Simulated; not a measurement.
# Band gap of WTe2/WTe2 (bilayer of trigonal-prismatic sheets, stacked parallel) from density functionals to GW

Wanted: a ladder of band gaps for WTe2/WTe2 (bilayer of trigonal-prismatic sheets, stacked parallel), from density functionals to G0W0.

Calculated with an electronic-structure code; density functionals, hybrids and G0W0, plane waves, PAW.

Most raw output is cut from this account.

## Step 1: Starting point

The cell holds 6 atoms: 2 W and 4 Te. Cell: a = 3.509 Å, b = 3.509 Å, c = 44.300 Å, α = 90.0°, β = 90.0°, γ = 120.0°. Regions: layer 1 (WTe2), 3 atoms (1 W and 2 Te); layer 2 (WTe2), 3 atoms (1 W and 2 Te). Vacuum lies along c.

The structure was relaxed with PBE-D3(BJ). In the band run's own cell and settings the largest force is 0.16 eV/Å. The runs that relaxed it are not among those shown. Spin-orbit coupling is left out unless a step names it. The Coulomb interaction is cut off across the vacuum.

The logs state that the PAW files were generated under PBE.

## Step 2: PBE on the 6×6×1 mesh

Levels along a band path and on the mesh show where this functional puts the band edges.

This step: DFT, PBE, plane waves, PAW; PAW set soft_1.

input.yaml reads:

```yaml
crystal:
  lattice:
    - [3.5092395537, 0.0, 0.0]
    - [-1.7546197768, 3.0390906015, 0.0]
    - [0.0, 0.0, 44.3]
  atoms:
    - { symbol: W, position: [0.3333333333, 0.6666666667, 0.4221862876] }
    - { symbol: Te, position: [0.6666666667, 0.3333333333, 0.4633510253] }
    - { symbol: Te, position: [0.6666666667, 0.3333333333, 0.3810605692] }
    - { symbol: W, position: [0.0, 0.0, 0.5777675803] }
    - { symbol: Te, position: [0.3333333333, 0.6666666667, 0.6189394308] }
    - { symbol: Te, position: [0.3333333333, 0.6666666667, 0.536686501] }
  periodic: [true, true, false]
kpoints:
  mp_grid: { grid: [6, 6, 1] }
  band_path:
    path:
      - [0, 0, 0]
      - [0.5, 0, 0]
      - [0.3333333333333, 0.3333333333333, 0]
      - [0, 0, 0]
    npoints: 10
hamiltonian:
  xc: pbe
  pseudopotentials: { kind: paw, paw: { folder: soft_1 } }
scf:
  occupations: { method: fermi_dirac, width: 0.02 }
  n_extra_bands: 6
output:
  eigenvalues: true
  forces: true
  stress: true
  write_density: true
  write_potential: true
  elf: true
  volumetric_format: npy
```

On the command line:

```bash
dft run input.yaml --threads 8 --pin off --max-ram 17510MiB --backend cpu --events-out ev --progress --plain --runs-dir out
```

Elapsed: 9 s, on 8 threads of Intel Xeon at 2.80GHz (Skylake/Cascade Lake), shared host; peak memory 1.6 GiB.

This step gave:

```
filled bands                    : 46
gap                             : 1.044 eV
valence top at                  : K
conduction bottom at            : k = (0.200, 0.200, 0.000)
least direct gap                : 1.106 eV
cell height                     : 44.3 Å
thickness between outer atoms   : 10.54 Å
ionisation potential (top face) : 4.638 eV
electron affinity (top face)    : 3.594 eV
```

Over mesh and path the gap is 1.044 eV, from k = (0.333, 0.333, 0.000) to k = (0.200, 0.200, 0.000). The least direct gap found is 1.106 eV, at k = (0.333, 0.333, 0.000). On the 6×6×1 mesh alone the same run gives 1.106 eV, so that mesh misses an edge of PBE: 1.106 − 1.044 = +0.062 eV.

## Step 3: PBE+SOC on the 6×6×1 mesh

This run has two-component orbitals with spin-orbit coupling.

This step: DFT, PBE with spin-orbit coupling, plane waves, PAW; PAW set soft_1.

input.yaml, the sections that differ from step 2:

```yaml
kpoints:
  mp_grid: { grid: [6, 6, 1] }
  band_path:
    path:
      - [0.0, 0.0, 0.0]
      - [0.5, 0.0, 0.0]
      - [0.3333333333, 0.3333333333, 0.0]
      - [0.2, 0.2, 0.0]
    npoints: 1
hamiltonian:
  xc: pbe
  pseudopotentials: { kind: paw_fr, paw: { folder: soft_1 } }
scf:
  occupations: { method: fermi_dirac, width: 0.02 }
  n_extra_bands: 12
magnetization:
  noncollinear: true
  spin_orbit: true
# crystal, output: as in step 2
```

The job ended after 31 s (8 threads; peak memory 4.7 GiB).

Numbers from this step:

| Property | Result |
| --- | --- |
| gap | 0.6969 eV |
| valence top at | K |
| conduction bottom at | k = (0.200, 0.200, 0.000) |
| least direct gap | 0.7767 eV |
| cell height | 44.3 Å |
| thickness between outer atoms | 10.54 Å |
| ionisation potential (top face) | 4.360 eV |
| electron affinity (top face) | 3.663 eV |

Over mesh and listed points the gap is 0.697 eV, from k = (0.333, 0.333, 0.000) to k = (0.200, 0.200, 0.000). The least direct gap found is 0.777 eV, at k = (0.333, 0.333, 0.000). On the 6×6×1 mesh alone the same run gives 0.777 eV, so that mesh misses an edge of PBE+SOC: 0.777 − 0.697 = +0.080 eV. PBE+SOC against PBE: 0.697 − 1.044 = −0.347 eV, with the same mesh, set of files (read in its fully relativistic form for the spin-orbit run) and cutoff, and both edges at the same k points. The spin-orbit run sees mesh and listed points alone, so its gap is an upper bound: the coupling can move an edge off these points, the more so as this crystal has no centre of inversion, and the change over the zone, its sign included where it is small, is not known. The program's warnings for this run: xc potential rough in thin density.

## Step 4: HSE06 on the 6×6×1 mesh

HSE06 mixes in a quarter of exact exchange at short range.

This step: DFT, HSE06, plane waves, PAW; PAW set soft_1.

input.yaml, the sections that differ from step 3:

```yaml
hamiltonian:
  xc: hse06
  pseudopotentials: { kind: paw, paw: { folder: soft_1 } }
scf:
  occupations: { method: fixed }
  n_extra_bands: 6
output:
  eigenvalues: true
# crystal, kpoints: as in step 3
# magnetization: removed
```

Elapsed: 2 min, on 8 threads; peak memory 8.2 GiB; 14 min of CPU time.

This step gave:

* gap: 1.441 eV
* valence top at: K
* conduction bottom at: k = (0.200, 0.200, 0.000)
* least direct gap: 1.529 eV
* ionisation potential (top face): 4.937 eV
* electron affinity (top face): 3.497 eV
* exact-exchange fraction: 0.25

Over mesh and listed points the gap is 1.441 eV, from k = (0.333, 0.333, 0.000) to k = (0.200, 0.200, 0.000). The least direct gap found is 1.529 eV, at k = (0.333, 0.333, 0.000). On the 6×6×1 mesh alone the same run gives 1.529 eV, so that mesh misses an edge of HSE06: 1.529 − 1.441 = +0.088 eV. HSE06 against PBE: 1.441 − 1.044 = +0.397 eV, with the same mesh, files and cutoff, and both edges at the same k points.

## Step 5: G0W0@PBE, 6×6×1 mesh, 696 empty bands, screening to 75 eV, PAW set soft_1 files

G0W0 replaces the xc potential by a self-energy built once from the orbitals of the start. Levels are corrected in the window of bands that the input names, at points of the mesh.

This step: G0W0 on PBE, plane waves, PAW; PAW set soft_1.

Changes to input.yaml since step 4:

```diff
@@ -15,11 +15,4 @@
   mp_grid: { grid: [6, 6, 1] }
-  band_path:
-    path:
-      - [0.0, 0.0, 0.0]
-      - [0.5, 0.0, 0.0]
-      - [0.3333333333, 0.3333333333, 0.0]
-      - [0.2, 0.2, 0.0]
-    npoints: 1
 hamiltonian:
-  xc: hse06
+  xc: pbe
   pseudopotentials: { kind: paw, paw: { folder: soft_1 } }
@@ -27,4 +20,8 @@
   occupations: { method: fixed }
-  n_extra_bands: 6
-output:
-  eigenvalues: true
+  convergence: { dr2_threshold: 1.0e-10 }
+gw:
+  n_empty_bands: 696
+  ecut_chi: 75.0
+  qp_bands: [v2, c2]
+  qp_kpoints: band_edges
+  screening: { model: contour_deformation }
```

Elapsed: 8.8 min, on 8 threads; peak memory 15 GiB; 62 min of CPU time.

Numbers from this step:

* bands summed: 742
* plane waves in the screening matrix: 753
* G0W0 gap over the corrected points: 1.468 eV
* k of the valence top: 0.3333, 0.3333, 0
* k of the conduction bottom: 0.1667, 0.1667, 0
* starting gap on the mesh: 1.107 eV
* Z at the valence top: 0.7192
* Z at the conduction bottom: 0.7327
* least direct G0W0 gap over the corrected points: 1.553 eV

Over all 7 irreducible mesh points the G0W0 gap is 1.468 eV, from k = (0.333, 0.333, 0.000) to k = (0.167, 0.167, 0.000). The PBE gap of this run on the mesh is 1.107 eV. Other states bound it: the two that bound the G0W0 gap lie 1.138 eV apart in PBE, so state for state the correction is 1.468 − 1.138 = +0.330 eV, while gap against gap it is 1.468 − 1.107 = +0.361 eV.

## Step 6: The ladder

Each gap is the least one over the points named; times are wall times on shared hosts, not benchmarks. A G0W0 time includes the run's own self-consistent start. Runs with listed points see these and the mesh alone, so an edge that moves elsewhere is missed. Rows marked * are further runs, not shown as steps, whose inputs differ from the G0W0 step on the same start in the columns given; solver thresholds can differ too.

```csv
level,mesh,"files, cutoff","bands summed, screening",points,gap (eV),valence top,conduction bottom,least direct gap (eV),time
PBE,6×6×1,"soft_1 PAW, 420 eV",-,mesh and path,1.044,"(0.333, 0.333, 0.000)","(0.200, 0.200, 0.000)",1.106,9 s
PBE+SOC,6×6×1,"soft_1 PAW, 420 eV",-,mesh and listed points,0.697,"(0.333, 0.333, 0.000)","(0.200, 0.200, 0.000)",0.777,31 s
HSE06,6×6×1,"soft_1 PAW, 420 eV",-,mesh and listed points,1.441,"(0.333, 0.333, 0.000)","(0.200, 0.200, 0.000)",1.529,2 min
G0W0@PBE*,6×6×1,"soft_1 PAW, 420 eV","327, 41 eV",all 7 irreducible mesh points,1.417,Γ,"(0.167, 0.167, 0.000)",1.567,91 s
G0W0@PBE,6×6×1,"soft_1 PAW, 420 eV","742, 75 eV",all 7 irreducible mesh points,1.468,"(0.333, 0.333, 0.000)","(0.167, 0.167, 0.000)",1.553,8.8 min
```

## Step 7: Summary of results

```json
{"PBE, over mesh and path": "1.044 eV", "PBE+SOC, over mesh and listed points": "0.697 eV", "HSE06, over mesh and listed points": "1.441 eV", "G0W0@PBE (742 bands, 6×6×1), over all 7 irreducible mesh points": "1.468 eV", "known limits": "finite bands, screening cutoff and k mesh; no spin-orbit coupling in G0W0"}
```

What this shows: The rows run from 0.697 eV (PBE+SOC) to 1.468 eV (G0W0@PBE (742 bands, 6×6×1)). They differ in bands and screening cutoff of G0W0 and the points over which the gap was sought as well as in level, so only pairs that share these are like for like. PBE+SOC against PBE: 0.697 − 1.044 = −0.347 eV, with the same mesh, set of files (read in its fully relativistic form for the spin-orbit run) and cutoff, and both edges at the same k points. The spin-orbit run sees mesh and listed points alone, so its gap is an upper bound: the coupling can move an edge off these points, the more so as this crystal has no centre of inversion, and the change over the zone, its sign included where it is small, is not known. HSE06 against PBE: 1.441 − 1.044 = +0.397 eV, with the same mesh, files and cutoff, and both edges at the same k points. G0W0@PBE (742 bands, 6×6×1) moves the gap of its own start on the mesh by 1.468 − 1.107 = +0.361 eV, with other states at the edges (they lie 1.138 eV apart at the start). Over mesh and path, PBE puts the conduction bottom at k = (0.200, 0.200, 0.000), where no G0W0 correction was computed. The G0W0 gap over the whole zone is therefore not known from this run; at its settings it can only be equal to or under the 1.468 eV found, and no correction is carried over from another point. For the start itself the gap is 1.044 eV over mesh and path and 1.107 eV on the mesh of the G0W0 run. What spin-orbit coupling does to the G0W0 levels was not computed, so no sum with the G0W0 gap is formed. For G0W0@PBE: from 327 bands and 41 eV to 742 bands and 75 eV the gap moves by 1.468 − 1.417 = +0.051 eV; bands and screening cutoff rise together, so their parts are not told apart. The states that bound the gap change along the series, so no limit is drawn and it is not known. The G0W0 runs are scalar-relativistic. No pair of G0W0 runs that differ in the mesh alone is shown (6×6×1 is a supercell whose nearest images lie 21 Å apart), so the error from the mesh is not known here. G0W0 is shown with one set of atomic data (soft_1 PAW), so the error from the files is not known here.

[Paths, hosts, dates, memory and timing lines, banners, echoed tables and standing remarks are left out of the program output.]

[Logs are printed without paths, hosts, clocks, repeated set-up lines and the standing remarks that a program may print on its own settings, such as how far it seeks lower states.]

[Runs of the session that timed out or met a known fault of the program may be left out.]

[Cells called generated may have been cut or substituted from an entry of the Crystallography Open Database or the Materials Project.]

[Hosts, paths, dates, database ids (printed as entryN), source tags and the programs' standing remarks are cut or masked in the printed files.]
